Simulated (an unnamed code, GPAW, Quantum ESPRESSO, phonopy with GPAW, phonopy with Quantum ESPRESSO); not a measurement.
# GaSi (Pm-3m): modes at Γ in several programs

Aim: the zone-centre modes of GaSi (Pm-3m) from the forces on displaced atoms, in more than one program.

Calculated with the unnamed code; DFT PBE, scalar-relativistic, plane waves, PAW (first level).

The structure was built from a prototype and need not be the compound's stable phase.

## 1. The structure

The structure is cubic, space group Pm-3m (No. 221). The conventional cell has a = 3.185 Å, b = 3.185 Å, c = 3.185 Å, α = 90.00°, β = 90.00°, γ = 90.00°. Nearest to Ga lie 8 Si at 2.76 Å. Si has 8 Ga at 2.76 Å nearest. Farther neighbours are not listed.

## 2. A probe with smearing

A cheap run with smearing and empty bands tells whether the crystal has a gap, which sets the smearing width and the k meshes later on.

input.yaml

```yaml
crystal:
  lattice:
    - [3.18469252, 0.0, 0.0]
    - [0.0, 3.18469252, 0.0]
    - [0.0, 0.0, 3.18469252]
  atoms:
    - { symbol: Ga, position: [0.0, 0.0, 0.0] }
    - { symbol: Si, position: [0.5, 0.5, 0.5] }
kpoints:
  mp_grid: { grid: [6, 6, 6] }
hamiltonian:
  xc: pbe
scf:
  occupations: { method: gaussian, width: 0.1 }
output:
  forces: true
  stress: true
  eigenvalues: true
```

On the command line:

```sh
dft run input.yaml --threads 2 --pin off --max-ram 5120MiB --backend cpu --events-out ev --progress --plain --runs-dir out
```

Numbers of over 12 decimals in the logs are rounded to 6 here.

What it wrote:

```text
Engine: dft, aarch64-unknown-linux-gnu
Pseudopotentials: kind: paw
Pseudopotential: Ga, paw, valence charge 13, recommended cutoff 420 eV (normal), Ga.paw
Pseudopotential: Si, paw, valence charge 4, recommended cutoff 420 eV (normal), Si.paw
Functional definition: PBE
  parameter kappa = 0.804
  parameter beta = 0.066725
  exchange = pbe_x(kappa = kappa, mu = beta*pi^2/3)
  correlation = pbe_c(beta = beta)
Crystal: 2 atoms, lattice volume = 32.300 Å³
Basis set: ecut = 420 eV, 619 PW (Γ), exchange–correlation on 48×48×48 points (8 copies of the dense FFT grid, shifted against one another)
Bands: 13, of which v1, the nominal top of the filled ones, is band 9 counted from 1 (8 counted from 0)
Symmetry: 48 space group operations
Space group: Pm-3m (ITA 221), of the structure as read, at distance tolerance 3.2e-5 Å
k-points: 20 of 216
Non-local potential: Ga, projectors of the file, l = 0: 2, l = 1: 2, l = 2: 3, l = 3: 1
[...]
E_ewald      = -1375.222896
  E_smearing   = -0.002469  (= −TS)
  E_closure    = -0.000000  (closes the sum)
  Σ components = -4418.086801   (vs F -4418.086801, Δ=0.00e0)
--- Forces (eV/Å), atoms counted from 1 ---
  atom   1  Ga    -0.00000000    -0.00000000     0.00000000
  atom   2  Si     0.00000000     0.00000000     0.00000000
  max |Σ_I F_I| component: 1.60e-31 eV/Å
--- Stress (GPa, compression-positive) ---
        2.498176       0.000000       0.000000
        0.000000       2.498176       0.000000
        0.000000       0.000000       2.498176
  P = ⅓ Tr σ = 2.4982 GPa (24.982 kbar)
--- Band table (eV; the first three rows and the last of 20) ---
  k-point 0: bands = [... 5 lower, -2.3113, 10.9834, 10.9834, 10.9834, 12.0753, 14.6119, 14.6119, 23.0197, ... 4 higher]
  k-point 1: bands = [... 5 lower, -1.9042, 7.7425, 11.3901, 11.3901, 13.1394, 14.9463, 17.7377, 20.5180, ... 4 higher]
  k-point 2: bands = [... 5 lower, -0.6836, 4.2550, 12.5718, 12.5718, 14.2776, 15.8836, 17.3909, 17.3909, ... 4 higher]
  k-point 19: bands = [... 5 lower, 6.5444, 8.7917, 8.7917, 8.7917, 8.9025, 9.4288, 9.4288, 9.4288, ... 4 higher]
[key lines of the parts left out:]
SCF converged after 6 iterations
Free energy (F): -4418.086801 eV
Fermi energy:    10.779943 eV
```

The job ended after 0.91 s (2 threads of Arm Neoverse N1, shared host; peak memory 0.27 GiB; 1.6 s of CPU time).

Worked out from the results:

```
pressure          : 2.498 GPa
volume per atom   : 16.15 Å³
gap on the k-mesh : 0 eV
```

No gap opens on this mesh, so smearing is kept; the start stands at 2.5 GPa.

## 3. Relaxing the cell and atoms

Harmonic phonons need atoms free of forces, and the cell at zero pressure is wanted, so the reference level first brings cell and atoms to rest.

input.yaml, the sections that differ from step 2:

```yaml
kpoints:
  mp_grid: { grid: [12, 12, 12] }
output:
  forces: true
  stress: true
  eigenvalues: true
  write_density: true
  write_potential: true
  elf: true
  volumetric_format: npy
relax:
  adjacent_minimum: "off"
  f_tol: 0.005
  max_steps: 80
  cell: { stress_tol: 0.05 }
# crystal, hamiltonian, scf: as in step 2
```

What it wrote:

```text
[...]
Crystal: 2 atoms, lattice volume = 32.300 Å³
Basis set: ecut = 420 eV, 619 PW (Γ), exchange–correlation on 48×48×48 points (8 copies of the dense FFT grid, shifted against one another)
Bands: 13, of which v1, the nominal top of the filled ones, is band 9 counted from 1 (8 counted from 0)
Symmetry: 48 space group operations
[...]
k-points: 84 of 1728
[...]
SCF iter   1: F=—  HF=-4418.047513 eV  |F-HF|=—  |Δ(HF+E_count)|=         —  Δρ=1.19e-3  dr2=2.16e-4  ethr=1.77e-3  ⟨swp⟩=5.1  Hψ=13876  notcnv=0  defer=10
[...]
SCF iter   6: F=-4418.047483 eV  HF=-4418.047483 eV  |F-HF|=3.86e-8  |Δ(HF+E_count)|=   1.07e-7  Δρ=1.22e-5  dr2=2.86e-8  ethr=5.88e-10  ⟨swp⟩=10.5  Hψ=7780  notcnv=0
SCF 1 converged in 6 iterations: F = -4418.047483 eV  dr2 = 2.86e-8
[...]
relax step   1: F+E_penalty+E_count = -4418.04748308 eV  Δ(F+E_penalty+E_count) = +0.000e0 eV  max|allowed force component| = 1.381e-30 eV/Å  Δτ_max = 0.0000 Å  P = +4.229 GPa  Ω = 32.300 Å³  (6 SCF iters, dr2 threshold 1.00e-7 eV, accepted)
[...]
relax step   2: F+E_penalty+E_count = -4418.06993661 eV  Δ(F+E_penalty+E_count) = -2.245e-2 eV  max|allowed force component| = 4.930e-31 eV/Å  Δτ_max = 0.0000 Å  P = -0.104 GPa  Ω = 34.182 Å³  energy of the carried Pulay correction = -5.021e-4 eV  (5 SCF iters, dr2 threshold 2.00e-7 eV, accepted)
[...]
relax step   4: F+E_penalty+E_count = -4418.07045344 eV  Δ(F+E_penalty+E_count) = -4.876e-4 eV  max|allowed force component| = 1.335e-31 eV/Å  Δτ_max = 0.0000 Å  P = -0.009 GPa  Ω = 34.134 Å³  stress off target by 8.60e-3 GPa  SCF on the basis re-selected at this cell (its energy is not comparable with the rows above)  (6 SCF iters)
basis re-selected at this cell: Δ(F+E_penalty+E_count) = -4.876e-4 eV, ΔP = +0.001 GPa vs the last step (what re-selecting the basis moved, of the pressure what is left beyond the Pulay correction that the steps carried, after the strain that the cell walked since its last selection, with what the two solves' SCF thresholds leave and, on support functions, any second-order correction that the steps lacked; it is no m [...]
SCF converged after 6 iterations
Free energy (F): -4418.070453 eV
[...]
Internal energy: -4418.067092 eV  (E = F + TS)
E sigma→0 (E₀):  -4418.068773 eV
Entropy (-TS):   -0.003361 eV (-1.681 meV/atom)
Fermi energy:    9.771961 eV
[...]
--- Stress (GPa, compression-positive) ---
       -0.008604      -0.000000      -0.000000
       -0.000000      -0.008604       0.000000
       -0.000000       0.000000      -0.008604
  P = ⅓ Tr σ = -0.0086 GPa (-0.086 kbar)
--- Band table (eV; the first three rows and the last of 84) ---
  k-point 0: bands = [... 5 lower, -2.6010, 10.2357, 10.2357, 10.2357, 10.8189, 13.9237, 13.9237, 21.5823, ... 4 higher]
  k-point 1: bands = [... 5 lower, -2.5034, 8.8444, 10.3332, 10.3332, 11.5333, 14.0061, 14.8369, 20.8002, ... 4 higher]
  k-point 2: bands = [... 5 lower, -2.2102, 7.0401, 10.6235, 10.6235, 12.0225, 14.2510, 16.8275, 19.3535, ... 4 higher]
  k-point 83: bands = [... 5 lower, 5.6397, 7.9343, 8.1518, 8.1518, 8.1518, 8.8431, 8.8431, 8.8431, ... 4 higher]
--- Relaxed structure (3 steps of the walk, 3 accepted, 1 SCFs on fresh bases) ---
  F+E_penalty+E_count = -4418.07045344 eV   max|allowed force component| = 1.335e-31 eV/Å   (the final SCF, on the basis selected at the relaxed cell)
  cell:  # Å, volume = 34.1339 Å³
    - [3.243860, 0, 0]
    - [0, 3.243860, 0]
    - [0, 0, 3.243860]
  atoms:
    - { symbol: Ga, position: [0, 0, 0] }
    - { symbol: Si, position: [0.5, 0.5, 0.5] }
```

It took 9.8 s on 2 threads; peak memory 0.35 GiB.

Step by step:

```tsv
step	energy less that of the first step (eV)	largest force component (eV/Å)	pressure (GPa)	volume (Å³)
1	0.0000	0.0000	4.23	32.30
2	-0.0225	0.0000	-0.10	34.18
3	-0.0225	0.0000	-0.01	34.13
4*	-0.0230	0.0000	-0.01	34.13
```

Relaxation steps marked * repeat the geometry before them on a plane-wave basis chosen anew for their cell, so energy and pressure can jump there.

Forces are held to the 48 operations that the run works with; a distortion that breaks them can't arise in this run.

```tsv
conventional cell, symmetrised	before	after	change
a (Å)	3.185	3.244	+1.9 %
b (Å)	3.185	3.244	+1.9 %
c (Å)	3.185	3.244	+1.9 %
volume (Å³/atom)	16.15	17.07	+5.7 %
```

The relaxed structure:

```xyz
2
Lattice="3.2439 0.0000 0.0000 0.0000 3.2439 0.0000 0.0000 0.0000 3.2439" Properties=species:S:1:pos:R:3 pbc="T T T"
Ga    0.0000    0.0000    0.0000
Si    1.6219    1.6219    1.6219
```

Worked out from the results:

- pressure: -0.008604 GPa
- volume per atom: 17.07 Å³

## 4. Tight relaxation

Linear response wants forces and stress near zero, so the relaxation is tightened. Mesh or smearing change with it, which can move the cell a little.

input.yaml

```yaml
crystal:
  lattice:
    - [3.2438597276, 0.0, 0.0]
    - [0.0, 3.2438597276, 0.0]
    - [0.0, 0.0, 3.2438597276]
  atoms:
    - { symbol: Ga, position: [0.0, 0.0, 0.0] }
    - { symbol: Si, position: [0.5, 0.5, 0.5] }
kpoints:
  mp_grid: { grid: [12, 12, 12] }
hamiltonian:
  xc: pbe
scf:
  occupations: { method: methfessel_paxton, width: 0.15 }
output:
  forces: true
  stress: true
  eigenvalues: true
relax:
  adjacent_minimum: "off"
  f_tol: 0.001
  max_steps: 60
  cell: { stress_tol: 0.01 }
```

What it wrote:

```text
[...]
Crystal: 2 atoms, lattice volume = 34.134 Å³
Basis set: ecut = 420 eV, 691 PW (Γ), exchange–correlation on 48×48×48 points (8 copies of the dense FFT grid, shifted against one another)
Bands: 13, of which v1, the nominal top of the filled ones, is band 9 counted from 1 (8 counted from 0)
Symmetry: 48 space group operations
[...]
k-points: 84 of 1728
[...]
SCF iter   1: F=—  HF=-4418.068666 eV  |F-HF|=—  |Δ(HF+E_count)|=         —  Δρ=1.17e-3  dr2=2.42e-4  ethr=1.77e-3  ⟨swp⟩=5.1  Hψ=13703  notcnv=0  defer=4
[...]
SCF iter   6: F=-4418.068636 eV  HF=-4418.068636 eV  |F-HF|=6.42e-9  |Δ(HF+E_count)|=   6.02e-8  S|Δr|=    0.00e0  Δρ=4.42e-6  dr2=4.76e-9  ethr=5.88e-10  ⟨swp⟩=7.2  Hψ=5581  notcnv=0
SCF 1 converged in 6 iterations: F = -4418.068636 eV  dr2 = 4.76e-9
[...]
relax step   1: F+E_penalty+E_count = -4418.06863600 eV  Δ(F+E_penalty+E_count) = +0.000e0 eV  max|allowed force component| = 2.958e-31 eV/Å  Δτ_max = 0.0000 Å  P = +0.007 GPa  Ω = 34.134 Å³  (6 SCF iters, dr2 threshold 1.00e-7 eV, accepted)
Bands: 17, of which v1, the nominal top of the filled ones, is band 9 counted from 1 (8 counted from 0)
[...]
eigensolver tolerance schedule: the retry pair's looser diagonalisation over-reported the residual by 19001.72 of it (diagonalisation noise at an unbounded share of the residual, at the tolerance the schedule requests for it); recorded, not acted on — ethr = c·dr2/N_el stays at c = 1.0e-1
[...]
SCF 2 converged in 5 iterations: F = -4418.068636 eV  dr2 = 3.47e-13
relax step   2: F+E_penalty+E_count = -4418.06863600 eV  Δ(F+E_penalty+E_count) = -3.884e-9 eV  max|allowed force component| = 6.574e-32 eV/Å  Δτ_max = 0.0000 Å  P = +0.007 GPa  Ω = 34.134 Å³  stress off target by 6.83e-3 GPa  SCF on the basis re-selected at this cell (its energy is not comparable with the rows above)  (5 SCF iters)
[...]
SCF converged after 5 iterations
Stability not checked: this state was not tested for a lower state beside it, because cold or Methfessel-Paxton smearing, or corrected tetrahedra, fill the levels in a way that the test cannot read (fill_not_monotonic; see scf.lower_state_search)
Free energy (F): -4418.068636 eV
[...]
Internal energy: -4418.069335 eV  (E = F + TS)
E sigma→0 (E₀):  -4418.068811 eV
Entropy (-TS):   0.000699 eV (0.349 meV/atom)
Fermi energy:    9.765458 eV
[...]
--- Stress (GPa, compression-positive) ---
        0.006831      -0.000000       0.000000
       -0.000000       0.006831       0.000000
        0.000000       0.000000       0.006831
  P = ⅓ Tr σ = 0.0068 GPa (0.068 kbar)
--- Band table (eV; the first three rows and the last of 84) ---
  k-point 0: bands = [... 5 lower, -2.6009, 10.2357, 10.2357, 10.2357, 10.8191, 13.9237, 13.9237, 21.5824, ... 4 higher]
  k-point 1: bands = [... 5 lower, -2.5033, 8.8444, 10.3332, 10.3332, 11.5334, 14.0061, 14.8370, 20.8003, ... 4 higher]
  k-point 2: bands = [... 5 lower, -2.2102, 7.0402, 10.6236, 10.6236, 12.0226, 14.2510, 16.8275, 19.3536, ... 4 higher]
  k-point 83: bands = [... 5 lower, 5.6397, 7.9346, 8.1518, 8.1518, 8.1518, 8.8432, 8.8432, 8.8432, ... 4 higher]
--- Relaxed structure (1 steps of the walk, 1 accepted, 1 SCFs on fresh bases) ---
[...]
cell:  # Å, volume = 34.1339 Å³
    - [3.2438597276, 0.0, 0.0]
    - [0.0, 3.2438597276, 0.0]
    - [0.0, 0.0, 3.2438597276]
  atoms:
    - { symbol: Ga, position: [0.0, 0.0, 0.0] }
    - { symbol: Si, position: [0.5, 0.5, 0.5] }
```

The job ended after 5.3 s (2 threads; peak memory 0.34 GiB).

Little changed from the start: no atom moved by 0.005 Å and no cell edge by 0.1 %.

Numbers from this step:

```
pressure : 0.006831 GPa
```

The pressure is down to 0.007 GPa, small enough for phonons.

## 5. Reference phonons by linear response

Linear response needs no supercell and no finite shift, so it serves as the reference.

input.yaml, the sections that differ from step 4:

```yaml
scf:
  occupations: { method: fermi_dirac, width: 0.1 }
output:
  eigenvalues: true
phonons:
  method: dfpt
# crystal, kpoints, hamiltonian: as in step 4
# relax: removed
```

What it wrote:

```text
[...]
Crystal: 2 atoms, lattice volume = 34.134 Å³
Basis set: ecut = 420 eV, 691 PW (Γ), exchange–correlation on 48×48×48 points (8 copies of the dense FFT grid, shifted against one another)
Bands: 13, of which v1, the nominal top of the filled ones, is band 9 counted from 1 (8 counted from 0)
Symmetry: 48 space group operations
k-points: 196 of 1728 (irreducible under 8 space group operations, time reversal used)
[...]
SCF iter   1: F=—  HF=-4418.080919 eV  |F-HF|=—  |Δ(HF+E_count)|=         —  Δρ=1.23e-3  dr2=2.68e-4  ethr=1.77e-3  ⟨swp⟩=5.1  Hψ=32233  notcnv=0  defer=24
[...]
SCF iter   7: F=-4418.080857 eV  HF=-4418.080857 eV  |F-HF|=1.82e-12  |Δ(HF+E_count)|=  1.27e-10  Δρ=1.27e-7  dr2=2.97e-12  ethr=1.00e-12  ⟨swp⟩=6.4  Hψ=15884  notcnv=0
SCF 1 converged in 7 iterations: F = -4418.080857 eV  dr2 = 2.97e-12
[...]
DFPT response loops at Γ: preconditioner auto → Kerker (q_TF=auto, 2.429 Å⁻¹) (partly filled bands, converged f_vac=0.000); β = 1.00, the filter's whole step (`scf.mixing.beta` (0.50) is not read by the response loops under this deck's `scf.mixing.preconditioner`; to damp them name `kerker` or `kerker_dos`, under which they read `scf.mixing.beta`, and type it under 1.00, their step now; both keys bind the ground state too); Broyden in place of MSR1
SCF converged after 7 iterations
Free energy (F): -4418.080857 eV
[...]
Internal energy: -4418.054544 eV  (E = F + TS)
E sigma→0 (E₀):  -4418.067700 eV
Entropy (-TS):   -0.026313 eV (-13.157 meV/atom)
Fermi energy:    9.792070 eV
[...]
--- Band table (eV; the first three rows and the last of 196) ---
  k-point 0: bands = [... 5 lower, -2.6010, 10.2358, 10.2358, 10.2358, 10.8186, 13.9237, 13.9237, 21.5820, ... 4 higher]
  k-point 1: bands = [... 5 lower, -2.5034, 8.8443, 10.3333, 10.3333, 11.5331, 14.0062, 14.8370, 20.8000, ... 4 higher]
  k-point 2: bands = [... 5 lower, -2.2102, 7.0400, 10.6236, 10.6236, 12.0223, 14.2510, 16.8276, 19.3533, ... 4 higher]
  k-point 195: bands = [... 5 lower, 5.6406, 7.9330, 8.1522, 8.1522, 8.1522, 8.8425, 8.8425, 8.8425, ... 4 higher]
--- Phonons (Γ-DFPT): 2 representative perturbations + reference, on 196 of 1728 k-points (Σ response iterations 7) ---
  k mesh reduced under 8 symmetry operations, with k and −k counted as one. Each operation leaves every solved perturbation unchanged. A smaller set is not used because it would not reduce the number of displacements times k-points to solve
  ASR residual: 3.563e-5 → 0.000e0 eV/Å²; symmetrization residual: 1.862e-6 eV/Å²
  ASR residual per site (eV/Å²): 4.09e-6 3.56e-5
  Γ frequencies (cm⁻¹): 0.00 0.00 0.00 149.67 149.67 149.67
  non-analytic LO–TO correction: not included (Born effective charges unavailable; polar crystals: no LO–TO splitting at Γ)
```

Run time: 21 s. Hardware: 2 threads; peak memory 0.57 GiB; 40 s of CPU time.

Numbers from this step:

```
sum-rule residual before enforcement             : 3.56e-5 eV/Å²
highest optical zone-centre mode (no LO-TO term) : 149.7 cm⁻¹
lowest optical zone-centre mode                  : 149.7 cm⁻¹
```

No LO-TO term; unit eigenvectors of the mass-weighted matrix. Modes at Γ, with each element's share of the kinetic energy:

```tsv
mode	frequency (cm⁻¹)	symmetry	Ga %	Si %
1	0.0	T1u	71	29
2	0.0	T1u	71	29
3	0.0	T1u	71	29
4	149.7	T1u	29	71
5	149.7	T1u	29	71
6	149.7	T1u	29	71
```

Displacements in mode 6 (149.7 cm⁻¹), the largest set to 1:
```
Ga1  0.00  0.00 -0.40
Si2  0.00  0.00  1.00
```

The lowest optical mode at Γ lies at 150 cm⁻¹.

## 6. Displaced cells, Quantum ESPRESSO PBE

At the zone centre all cells move alike, so single atoms of the unit cell are moved, by 0.02 Å along the few directions that symmetry leaves unlike. Plane waves with SSSP efficiency potentials: the basis doesn't move with the atoms and converges with the cutoff.

This step: DFT PBE, scalar-relativistic, plane waves, SSSP efficiency pseudopotentials (Quantum ESPRESSO 7.5).

forces.py

```python
import os
import numpy as np
from ase.io import read, write
from ase.calculators.espresso import Espresso, EspressoProfile
from glob import glob

def calculator(label):
    return Espresso(profile=EspressoProfile(command='mpirun -n 2 pw.x -nk 2', pseudo_dir=os.path.abspath('pseudo')), directory=label,
                    pseudopotentials={'Ga': 'Ga.upf', 'Si': 'Si.upf'}, kpts=(12, 12, 12),
                    input_data=dict(ecutwfc=60.0, ecutrho=480.0, occupations='smearing', smearing='fd', degauss=0.00735, conv_thr=1e-10,
                                    mixing_beta=0.7, electron_maxstep=200, tprnfor=True, tstress=False))

forces = []
for name in sorted(glob('POSCAR-*')):
    atoms = read(name, format='vasp')
    atoms.calc = calculator(name.replace('POSCAR', 'disp'))
    forces.append(atoms.get_forces())
    print(name, 'energy', round(atoms.get_potential_energy(), 6), 'eV  largest force', round(float(abs(forces[-1]).max()), 5), 'eV/A', flush=True)
np.save('forces.npy', np.array(forces))
```

POSCAR

```
Ga Si
 1.0000000000000000
     3.2438597275999999    0.0000000000000000    0.0000000000000000
     0.0000000000000000    3.2438597275999999    0.0000000000000000
     0.0000000000000000    0.0000000000000000    3.2438597275999999
 Ga  Si 
   1   1
Direct
  0.0000000000000000  0.0000000000000000  0.0000000000000000
  0.5000000000000000  0.5000000000000000  0.5000000000000000
```

displace.py

```python
import phonopy
from phonopy.interface.calculator import read_crystal_structure, write_supercells_with_displacements

cell, info = read_crystal_structure('POSCAR', interface_mode='vasp')
ph = phonopy.Phonopy(cell, supercell_matrix=[1, 1, 1], primitive_matrix='P')
ph.generate_displacements(distance=0.02)
write_supercells_with_displacements('vasp', ph.supercell, ph.supercells_with_displacements)
ph.save('phonopy_disp.yaml')
print(len(ph.supercells_with_displacements), 'displaced supercells of', len(ph.supercell), 'atoms')
```

On the command line:

```sh
python displace.py
python forces.py
```

What it wrote:

```text
POSCAR-001 energy -3936.000063 eV  largest force 0.03321 eV/A
POSCAR-002 energy -3936.000061 eV  largest force 0.03321 eV/A
```

The largest force component is 0.033 eV/Å.

(Continued in part 2 of 2.)

[Host names and launcher messages were left out of these logs when they were recorded.]

[Logs are printed without paths, hosts, clocks, repeated set-up lines and the standing remarks that a program may print on its own settings, such as how far it seeks lower states.]

[Hosts, paths, dates, database ids (printed as entryN), source tags and the programs' standing remarks are cut or masked in the printed files.]
